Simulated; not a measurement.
# Simulated STM of Nb(100)-(3x1)-Pb, hollow site, part 2 of 3

What would an STM show on Nb(100)-(3x1)-Pb, hollow site at several biases?

Plane-wave DFT, PBE, built-in PAW (the session's first sound run).

So far, work function, upper face (eV): step 2 (relaxing the slab) 4.15.

**3. Band densities for the images**

This step: plane-wave DFT, PBE, built-in PAW; Tersoff-Hamann images.

In the Tersoff-Hamann model the current follows the density of the states between the Fermi level and the bias, at the tip's place. That density is a faint tail, so the mesh is dense, empty bands are added and converged tightly, and narrow windows give the spectrum.

input.yaml

```yaml
crystal:
  lattice:
    - [9.9, 0.0, 0.0]
    - [0.0, 3.3, 0.0]
    - [0.0, 0.0, 25.732932254]
  atoms:
    - { symbol: Nb, position: [1.7e-09, 0.0, 0.3303160291] }
    - { symbol: Nb, position: [0.3333333317, 0.0, 0.3303160291] }
    - { symbol: Nb, position: [0.6666666667, 0.0, 0.3303160291] }
    - { symbol: Nb, position: [0.1666666667, 0.5, 0.3944361995] }
    - { symbol: Nb, position: [0.5000000017, 0.5, 0.3944361995] }
    - { symbol: Nb, position: [0.8333333317, 0.5, 0.3944361995] }
    - { symbol: Nb, position: [0.0023326775, 0.0, 0.4591135836] }
    - { symbol: Nb, position: [0.3310006559, 0.0, 0.4591135836] }
    - { symbol: Nb, position: [0.6666666667, 0.0, 0.4580009182] }
    - { symbol: Nb, position: [0.1666666667, 0.5, 0.5272009481] }
    - { symbol: Nb, position: [0.5022486381, 0.5, 0.5225063535] }
    - { symbol: Nb, position: [0.8310846952, 0.5, 0.5225063535] }
    - { symbol: Nb, position: [-0.0192763126, 0.0, 0.5837101897] }
    - { symbol: Nb, position: [0.3526096459, 0.0, 0.5837101897] }
    - { symbol: Nb, position: [0.6666666667, 0.0, 0.5818731522] }
    - { symbol: Pb, position: [0.1666666667, 0.5, 0.6533621771] }
kpoints:
  mp_grid: { grid: [6, 18, 1] }
hamiltonian:
  xc: pbe
scf:
  occupations: { method: fermi_dirac, width: 0.05 }
  convergence: { dr2_threshold: 1.0e-09 }
  n_extra_bands: 31
efield:
  axis: 3
  dipole_correction: true
  ramp_position: 0.97
  ramp_width: 0.06
output:
  band_densities:
    - { e_range: [-0.05, 0] }
    - { e_range: [-0.4, 0] }
    - { e_range: [-1.2, 0] }
    - { e_range: [0, 0.05] }
    - { e_range: [0, 0.4] }
    - { e_range: [0, 1.2] }
    - { e_range: [-2.0, -1.8] }
    - { e_range: [-1.8, -1.6] }
    - { e_range: [-1.6, -1.4] }
    - { e_range: [-1.4, -1.2] }
    - { e_range: [-1.2, -1.0] }
    - { e_range: [-1.0, -0.8] }
    - { e_range: [-0.8, -0.6] }
    - { e_range: [-0.6, -0.4] }
    - { e_range: [-0.4, -0.2] }
    - { e_range: [-0.2, 0.0] }
    - { e_range: [0.0, 0.2] }
    - { e_range: [0.2, 0.4] }
    - { e_range: [0.4, 0.6] }
    - { e_range: [0.6, 0.8] }
    - { e_range: [0.8, 1.0] }
    - { e_range: [1.0, 1.2] }
    - { e_range: [1.2, 1.4] }
    - { e_range: [1.4, 1.6] }
    - { e_range: [1.6, 1.8] }
    - { e_range: [1.8, 2.0] }
  band_residual_tolerance: 0.0001
  dos: { projected: true, e_range: [-5, 4] }
  write_potential: true
  write_density: true
  volumetric_format: npy
```

Started as:

```
> dft run input.yaml --threads 4 --pin off --max-ram 6144MiB --backend cpu --events-out ev --progress --plain --runs-dir out
```

Numbers of over 12 decimals in the logs are rounded to 6 here.

The program printed:

```text
[...]
Crystal: 16 atoms, lattice volume = 840.695 Å³
Basis set: ecut = 420 eV, 16517 PW (Γ)
Bands: 136, of which v1, the nominal top of the filled ones, is band 105 counted from 1 (104 counted from 0)
Symmetry: 4 space group operations
[...]
k-points: 40 of 108
[...]
SCF iter   1: F=—  HF=-80182.212771 eV  |F-HF|=—  |Δ(HF+E_count)|=         —  Δρ=7.92e-3  dr2=9.44e0  ethr=1.77e-3  p=-0.095 e·Å  D=-2.05e-2 V/Å  ΔV_dip=0.53 eV  dr2_dipole=1.62e0  V_vac-E_F(+/−)=4.56/4.03 eV  ⟨swp⟩=9.7  Hψ=27333  notcnv=0  defer=47
[...]
SCF iter  12: F=-80181.958130 eV  HF=-80181.958130 eV  |F-HF|=1.02e-10  |Δ(HF+E_count)|=  8.15e-10  Δρ=7.18e-8  dr2=1.45e-10  ethr=1.00e-12  p=-0.074 e·Å  D=-1.59e-2 V/Å  ΔV_dip=0.41 eV  dr2_dipole=1.34e-11  V_vac-E_F(+/−)=4.14/3.73 eV  ⟨swp⟩=18.4  Hψ=21040  notcnv=0
SCF 1 converged in 12 iterations: F = -80181.958130 eV  dr2 = 1.45e-10
[...]
NSCF: frozen V_eff on 20 k-points
efield: sawtooth ramp at fractional position 0.9700 (kept from the solve that this one continues, or follows in the run), width 0.0600; the density the first Hamiltonian is built on has a dipole p = -0.074 e·Å; the dipole correction subtracts the counter field D = -1.59e-2 V/Å, which shifts the + side's vacuum level by +0.41 eV against the − side's; the planar-averaged density in the ramp window peaks in size at 1.1e-6 e/Å³
[...]
SCF converged after 12 iterations
Free energy (F): -80181.958130 eV
[...]
Internal energy: -80181.786472 eV  (E = F + TS)
E sigma→0 (E₀):  -80181.872301 eV
Entropy (-TS):   -0.171658 eV (-10.729 meV/atom)
Fermi energy:    3.728185 eV
Dipole field:    D = -0.015934 V/Å  (p = -0.074027 e·Å, saw-weighted, corrected)
Work function:   Φ+ = 4.1406 eV   Φ− = 3.7306 eV
[...]
--- Band table (eV; the first three rows and the last of 40) ---
  k-point 0: bands = [... 101 lower, 3.8128, 3.9008, 3.9165, 3.9258, 4.0044, 4.1111, 4.1118, 4.1324, ... 27 higher]
  k-point 1: bands = [... 101 lower, 3.7584, 3.8363, 3.8464, 3.8747, 3.8875, 4.0039, 4.0436, 4.1442, ... 27 higher]
  k-point 2: bands = [... 101 lower, 3.6192, 3.6684, 3.7724, 3.7954, 3.7984, 3.8557, 3.9050, 3.9848, ... 27 higher]
  k-point 39: bands = [... 101 lower, 3.6128, 3.6842, 3.7325, 3.8085, 4.0539, 4.0920, 4.3545, 4.4238, ... 27 higher]
--- Band densities, each state counted as filled ---
  window                                       electrons  max residual (eV)  cut levels
  e_range: [-0.05, 0]                           0.703704             3.6e-6           0
  e_range: [-0.4, 0]                            8.074074             3.6e-6           0
  e_range: [-1.2, 0]                           26.740741             3.6e-6           0
  e_range: [0, 0.05]                            1.333333             8.5e-6           0
  e_range: [0, 0.4]                             8.870370             1.7e-5           0
  e_range: [0, 1.2]                            22.259259             3.5e-5           0
  e_range: [-2, -1.8]                           3.481481             1.6e-6           0
  e_range: [-1.8, -1.6]                         3.685185             1.7e-6           0
  e_range: [-1.6, -1.4]                         6.037037             2.4e-6           0
  e_range: [-1.4, -1.2]                         4.592593             2.5e-6           0
  e_range: [-1.2, -1]                           5.870370             2.5e-6           0
  e_range: [-1, -0.8]                           4.166667             2.5e-6           0
  e_range: [-0.8, -0.6]                         4.388889             2.5e-6           0
  e_range: [-0.6, -0.4]                         4.240741             2.4e-6           0
  e_range: [-0.4, -0.2]                         4.185185             2.5e-6           0
  e_range: [-0.2, 0]                            3.888889             3.6e-6           0
  e_range: [0, 0.2]                             4.666667             1.5e-5           0
  e_range: [0.2, 0.4]                           4.203704             1.7e-5           0
  e_range: [0.4, 0.6]                           3.740741             3.4e-5           0
  e_range: [0.6, 0.8]                           3.500000             3.5e-5           0
  e_range: [0.8, 1]                             3.462963             3.4e-5           0
  e_range: [1, 1.2]                             2.685185             3.4e-5           0
  e_range: [1.2, 1.4]                           2.129630             2.9e-5           0
  e_range: [1.4, 1.6]                           3.481481             3.3e-5           0
  e_range: [1.6, 1.8]                           3.925926             3.5e-5           0
  e_range: [1.8, 2]                             3.777778             3.4e-5           0
```

The job ended after 4.5 min (4 threads of AMD EPYC 7B13 (Zen 3), shared host; peak memory 5.8 GiB).

The column dr2 measures how far the density is from self-consistency, as an energy; F and HF (Harris–Foulkes) agree once it is small.

This step gave:

```yaml
energy_at_zero_smearing: -80181.8723 eV
work_function_upper_face: 4.141 eV
work_function_lower_face: 3.731 eV
dipole_along_the_normal: -0.07403 e·Å
decay_constant_at_minus_0p05_v: 1.193 Å⁻¹
decay_constant_at_minus_0p4_v: 1.178 Å⁻¹
decay_constant_at_minus_1p2_v: 1.195 Å⁻¹
decay_constant_at_plus_0p05_v: 1.114 Å⁻¹
decay_constant_at_plus_0p4_v: 1.088 Å⁻¹
decay_constant_at_plus_1p2_v: 1.034 Å⁻¹
step_between_the_vacuum_levels: 0.4100 eV
```

Tip height over the top atom over a1 and a2. Constant current at the density 4.220e-06 e/Å^3, sample bias +0.05 V.

Ten even steps from '0' (2.50 Å) to '9' (4.02 Å):
```
678888876542100000001245
678888876542100000001245
678888876542100000001245
678898876543100000001345
788999887543100000001345
788999887643100000001346
789999987643210000012346
789999987643210000012346
789999987653210000012356
789999987653210000012356
789999987653210000012356
789999987653210000012356
789999987653210000012356
789999987653210000012356
789999987653210000012356
789999987643210000012346
789999987643210000012346
788999887643100000001346
788999887543100000001345
678898876543100000001345
678888876542100000001245
678888876542100000001245
678888876542100000001245
677888776532100000001235
```
Columns: a1 from 0 to 0.958; rows upwards: a2 from 0 to 0.958.

Tip height over the top atom over a1 and a2. Constant current at the density 2.039e-05 e/Å^3, sample bias +0.4 V.

Ten even steps from '0' (2.89 Å) to '9' (3.96 Å):
```
567888765432100000001234
567888765432100000001234
577888775432100000001234
678888876432100000001234
678898876532100000001235
678999876532100000001235
678999876532100000001235
688999886542100000001245
789999987542100000001245
789999987542100000001245
789999987542100000001245
789999987542100000001245
789999987542100000001245
789999987542100000001245
789999987542100000001245
688999886542100000001245
678999876532100000001235
678999876532100000001235
678898876532100000001235
678888876432100000001234
577888775432100000001234
567888765432100000001234
567888765432100000001234
567888765432100000001234
```
Columns: a1 from 0 to 0.958; rows upwards: a2 from 0 to 0.958.

Tip height over the top atom over a1 and a2. Constant current at the density 8.955e-05 e/Å^3, sample bias +1.2 V.

Values in Å, 12 rows by 16 columns, each cell a mean:
```
3.55 3.77 3.90 3.90 3.77 3.55 3.20 2.95 2.85 2.87 2.90 2.90 2.87 2.85 2.95 3.20
3.58 3.79 3.92 3.92 3.79 3.58 3.22 2.96 2.85 2.86 2.90 2.90 2.86 2.85 2.96 3.22
3.62 3.83 3.96 3.96 3.83 3.62 3.25 2.98 2.85 2.86 2.89 2.89 2.86 2.85 2.98 3.25
3.66 3.87 3.99 3.99 3.87 3.66 3.28 2.99 2.85 2.86 2.89 2.89 2.86 2.85 2.99 3.28
3.68 3.89 4.02 4.02 3.89 3.68 3.31 3.00 2.84 2.86 2.89 2.89 2.86 2.84 3.00 3.31
3.70 3.90 4.03 4.03 3.90 3.70 3.32 3.01 2.84 2.85 2.89 2.89 2.85 2.84 3.01 3.32
3.69 3.90 4.02 4.02 3.90 3.69 3.31 3.01 2.84 2.86 2.89 2.89 2.86 2.84 3.01 3.31
3.67 3.88 4.01 4.01 3.88 3.67 3.30 3.00 2.85 2.86 2.89 2.89 2.86 2.85 3.00 3.30
3.64 3.85 3.98 3.98 3.85 3.64 3.27 2.98 2.85 2.86 2.89 2.89 2.86 2.85 2.98 3.27
3.60 3.81 3.94 3.94 3.81 3.60 3.23 2.97 2.85 2.86 2.89 2.89 2.86 2.85 2.97 3.23
3.57 3.78 3.91 3.91 3.78 3.57 3.21 2.96 2.85 2.87 2.90 2.90 2.87 2.85 2.96 3.21
3.55 3.76 3.89 3.89 3.76 3.55 3.19 2.95 2.85 2.87 2.90 2.90 2.87 2.85 2.95 3.19
```
Columns: a1 from 0 to 0.958; rows upwards: a2 from 0 to 0.958.

Tip height over the top atom over a1 and a2. Constant current at the density 4.591e-05 e/Å^3, sample bias -1.2 V.

Values in Å, 12 rows by 16 columns, each cell a mean:
```
3.58 3.71 3.78 3.78 3.71 3.58 3.35 3.12 2.85 2.70 2.63 2.63 2.70 2.85 3.12 3.35
3.61 3.74 3.81 3.81 3.74 3.61 3.37 3.14 2.85 2.71 2.63 2.63 2.71 2.85 3.14 3.37
3.65 3.78 3.86 3.86 3.78 3.65 3.40 3.16 2.87 2.71 2.63 2.63 2.71 2.87 3.16 3.40
3.68 3.82 3.90 3.90 3.82 3.68 3.43 3.18 2.88 2.71 2.63 2.63 2.71 2.88 3.18 3.43
3.71 3.84 3.93 3.93 3.84 3.71 3.46 3.20 2.89 2.72 2.63 2.63 2.72 2.89 3.20 3.46
3.72 3.86 3.94 3.94 3.86 3.72 3.47 3.21 2.89 2.72 2.63 2.63 2.72 2.89 3.21 3.47
3.72 3.85 3.94 3.94 3.85 3.72 3.46 3.21 2.89 2.72 2.63 2.63 2.72 2.89 3.21 3.46
3.70 3.83 3.91 3.91 3.83 3.70 3.45 3.19 2.88 2.72 2.63 2.63 2.72 2.88 3.19 3.45
3.67 3.80 3.88 3.88 3.80 3.67 3.42 3.17 2.87 2.71 2.63 2.63 2.71 2.87 3.17 3.42
3.63 3.76 3.84 3.84 3.76 3.63 3.39 3.15 2.86 2.71 2.63 2.63 2.71 2.86 3.15 3.39
3.59 3.72 3.79 3.79 3.72 3.59 3.36 3.13 2.85 2.70 2.63 2.63 2.70 2.85 3.13 3.36
3.58 3.70 3.77 3.77 3.70 3.58 3.35 3.12 2.85 2.70 2.63 2.63 2.70 2.85 3.12 3.35
```
Columns: a1 from 0 to 0.958; rows upwards: a2 from 0 to 0.958.

Density over a1 and a2. Constant height 3.5 Å over the top atom, sample bias -0.4 V.

Values in units of 1e-5 e/Å³, 12 rows by 16 columns, each cell a mean:
```
1.4 1.9 2.4 2.4 1.9 1.4 0.8 0.5 0.3 0.3 0.3 0.3 0.3 0.3 0.5 0.8
1.5 2.2 2.9 2.9 2.2 1.5 0.9 0.5 0.3 0.3 0.3 0.3 0.3 0.3 0.5 0.9
1.8 2.7 3.5 3.5 2.7 1.8 1.0 0.6 0.3 0.3 0.3 0.3 0.3 0.3 0.6 1.0
2.1 3.2 4.3 4.3 3.2 2.1 1.1 0.6 0.3 0.3 0.3 0.3 0.3 0.3 0.6 1.1
2.3 3.6 4.8 4.8 3.6 2.3 1.1 0.6 0.4 0.3 0.2 0.2 0.3 0.4 0.6 1.1
2.4 3.8 5.1 5.1 3.8 2.4 1.2 0.6 0.4 0.3 0.2 0.2 0.3 0.4 0.6 1.2
2.4 3.7 5.0 5.0 3.7 2.4 1.2 0.6 0.4 0.3 0.2 0.2 0.3 0.4 0.6 1.2
2.2 3.4 4.6 4.6 3.4 2.2 1.1 0.6 0.4 0.3 0.2 0.2 0.3 0.4 0.6 1.1
2.0 3.0 3.9 3.9 3.0 2.0 1.0 0.6 0.3 0.3 0.3 0.3 0.3 0.3 0.6 1.0
1.7 2.5 3.2 3.2 2.5 1.7 0.9 0.5 0.3 0.3 0.3 0.3 0.3 0.3 0.5 0.9
1.4 2.1 2.6 2.6 2.1 1.4 0.8 0.5 0.3 0.3 0.3 0.3 0.3 0.3 0.5 0.8
1.3 1.9 2.3 2.3 1.9 1.3 0.8 0.5 0.3 0.3 0.3 0.3 0.3 0.3 0.5 0.8
```
Columns: a1 from 0 to 0.958; rows upwards: a2 from 0 to 0.958.

The local density of states 4 A over the top atom by energy, zero at the Fermi level; values in e/(Å³ eV):

```
energy (eV)  mean over the cell  over Pb (atom 16)  over Nb (atom 13)
      -1.90              8.1e-6             2.9e-5             9.2e-6
      -1.70              3.4e-6             1.2e-5             3.7e-6
      -1.50              8.2e-6             2.6e-5             1.0e-5
      -1.30              5.2e-6             1.5e-5             6.6e-6
      -1.10              1.2e-5             3.2e-5             1.5e-5
      -0.90              1.2e-5             2.6e-5             1.7e-5
      -0.70              1.2e-5             3.2e-5             1.5e-5
      -0.50              1.3e-5             4.0e-5             1.4e-5
      -0.30              9.7e-6             3.6e-5             9.2e-6
      -0.10              1.1e-5             3.5e-5             1.2e-5
      -0.03              1.0e-5             3.4e-5             9.6e-6
       0.03              2.8e-5             9.0e-5             3.0e-5
       0.10              1.9e-5             4.9e-5             2.0e-5
       0.30              1.6e-5             4.4e-5             1.8e-5
       0.50              2.1e-5             6.1e-5             2.5e-5
       0.70              2.1e-5             6.5e-5             2.4e-5
       0.90              4.0e-5             1.3e-4             4.2e-5
       1.10              4.2e-5             1.4e-4             4.3e-5
       1.30              4.0e-5             1.2e-4             4.4e-5
       1.50              4.2e-5             1.0e-4             4.8e-5
       1.70              4.5e-5             1.1e-4             5.0e-5
       1.90              6.9e-5             1.9e-4             7.8e-5
```

States from -0.05 to 0 eV. The planar mean of the window's density by height over the top atom:

```
height over the top atom (Å)  planar mean of the window's density (e/Å³)
                        1.50                                      1.5e-4
                        1.75                                      9.0e-5
                        2.00                                      5.3e-5
                        2.25                                      3.0e-5
                        2.50                                      1.7e-5
                        2.75                                      9.6e-6
                        3.00                                      5.3e-6
                        3.25                                      3.0e-6
                        3.50                                      1.6e-6
                        3.75                                      9.1e-7
                        4.00                                      5.0e-7
                        4.25                                      2.8e-7
                        4.50                                      1.5e-7
                        4.75                                      8.3e-8
                        5.00                                      4.6e-8
                        5.25                                      2.5e-8
                        5.50                                      1.4e-8
                        5.75                                      7.5e-9
                        6.00                                      4.1e-9
                        6.25                                      2.3e-9
                        6.50                                      1.3e-9
                        6.75                                     6.9e-10
                        7.00                                     3.8e-10
```

Projected DOS per atom over height of the atomic layer and energy from the Fermi level. Layers: Nb3 Nb3 Nb3 Nb3 Nb3 Pb from below.

Ten even steps from '_' (0.01 states/eV) to '@' (2.60 states/eV), each cell a mean:
```
::++++++--..
--========..
##==----==..
##::==..++..
--..::..==::
**::::..**::
@@--::::++..
@@--::--++::
**----==**::
**--++==++--
**==++==**==
******++**::
++**==##++::
==++::==--..
++++==++==::
++++==++==::
::++++++--::
..--==--::..
__......____
____________
____________
____________
```
Columns: height of the atomic layer (Å) from 8.5 to 16.8 (not evenly spaced); rows upwards: energy from the Fermi level (eV) from -4.97 to 2.8.

Band density in the ca plane at fractional y = 0.500, with atoms of Nb and Pb within 0.2 Å of it.

Values in units of 1e-3 Å⁻³, 13 rows by 16 columns, each cell a mean:
```
1.0 1.6 1.2 1.9 2.3 2.3 1.9 1.0 0.4 0.2 0.1 0.0 0.0 0.0 0.0 0.0
0.7 2.5 5.0 1.9 1.8 5.1 3.9 1.0 0.3 0.1 0.0 0.0 0.0 0.0 0.0 0.0
0.6 1.9 5.3 2.4 1.5 4.9 4.5 1.2 0.6 0.1 0.0 0.0 0.0 0.0 0.0 0.0
0.9 1.3 1.4 2.7 2.2 1.7 1.5 1.9 1.3 0.3 0.0 0.0 0.0 0.0 0.0 0.0
0.9 1.0 1.2 2.6 2.2 1.3 0.8 2.0 1.6 0.3 0.0 0.0 0.0 0.0 0.0 0.0
0.7 1.9 3.7 3.0 1.9 3.9 4.0 1.6 0.8 0.2 0.0 0.0 0.0 0.0 0.0 0.0
0.6 2.0 5.8 1.6 1.3 5.2 4.0 1.0 0.4 0.1 0.0 0.0 0.0 0.0 0.0 0.0
0.9 2.2 2.2 2.0 2.3 3.2 2.6 1.1 0.3 0.1 0.0 0.0 0.0 0.0 0.0 0.0
1.3 1.1 1.1 1.8 2.1 1.9 1.7 1.0 0.5 0.4 0.2 0.0 0.0 0.0 0.0 0.0
1.4 1.8 1.9 2.1 1.8 2.1 2.1 1.4 0.7 1.0 0.8 0.1 0.0 0.0 0.0 0.0
1.1 2.2 5.7 1.8 1.4 4.1 3.0 1.3 1.0 1.5 1.5 0.2 0.0 0.0 0.0 0.0
1.3 2.3 3.7 2.2 1.6 3.3 2.7 1.4 0.7 1.1 1.2 0.1 0.0 0.0 0.0 0.0
1.4 1.1 1.1 1.9 2.0 1.7 1.8 1.1 0.6 0.7 0.4 0.1 0.0 0.0 0.0 0.0
```
Columns run along c (16.0 Å, from fractional 0.31 to 0.93 of the cell), rows up along a (9.9 Å). Atoms in or near the plane, at fractional coordinates: Nb at (0.39, 0.17), Nb at (0.39, 0.50), Nb at (0.39, 0.83), Nb at (0.53, 0.17), Nb at (0.52, 0.50), Nb at (0.52, 0.83), Pb at (0.65, 0.17).

Band density in the ca plane at fractional y = 0.500, with atoms of Nb and Pb within 0.2 Å of it.

Ten steps, logarithmic in the rise over the least value, from '0' (0.000 Å⁻³) to '9' (0.078 Å⁻³), each cell a mean:
```
55666555666667666666655443322100000000000000
55666766777777766777655433211000000000000000
55567998876677889876655432210000000000000000
55557999866666899866655432110000000000000000
55567999866667999966655432110000000000000000
55667878876667888876655432110000000000000000
56666656776667655666665443210000000000000000
56665556666666655556665543210000000000000000
56665556666666655566665543210000000000000000
56666656776667766766665433210000000000000000
55667989876667999976655432110000000000000000
55557999866666899866655432110000000000000000
55567999876667899976655432110000000000000000
55667877877677877877655432211000000000000000
55666656676677766776655443221100000000000000
55555555666666666666655544432110000000000000
55665556666666666666655555544311000000000000
55666766776666776776655555665421000000000000
55667988876567899976655355566532100000000000
55556999855556899976554466566532100000000000
55567999865566899976554466566532100000000000
55667878876667888876655445666431000000000000
55666556776666666776655555654321000000000000
55555556666666666666655555443210000000000000
```
Columns run along c (16.0 Å, from fractional 0.31 to 0.93 of the cell), rows up along a (9.9 Å). Atoms in or near the plane, at fractional coordinates: Nb at (0.39, 0.17), Nb at (0.39, 0.50), Nb at (0.39, 0.83), Nb at (0.53, 0.17), Nb at (0.52, 0.50), Nb at (0.52, 0.83), Pb at (0.65, 0.17).

(Continued in part 3 of 3.)

[Logs are printed without paths, hosts, clocks, repeated set-up lines and the standing remarks that a program may print on its own settings, such as how far it seeks lower states.]

[Hosts, paths, dates, database ids (printed as entryN), source tags and the programs' standing remarks are cut or masked in the printed files.]
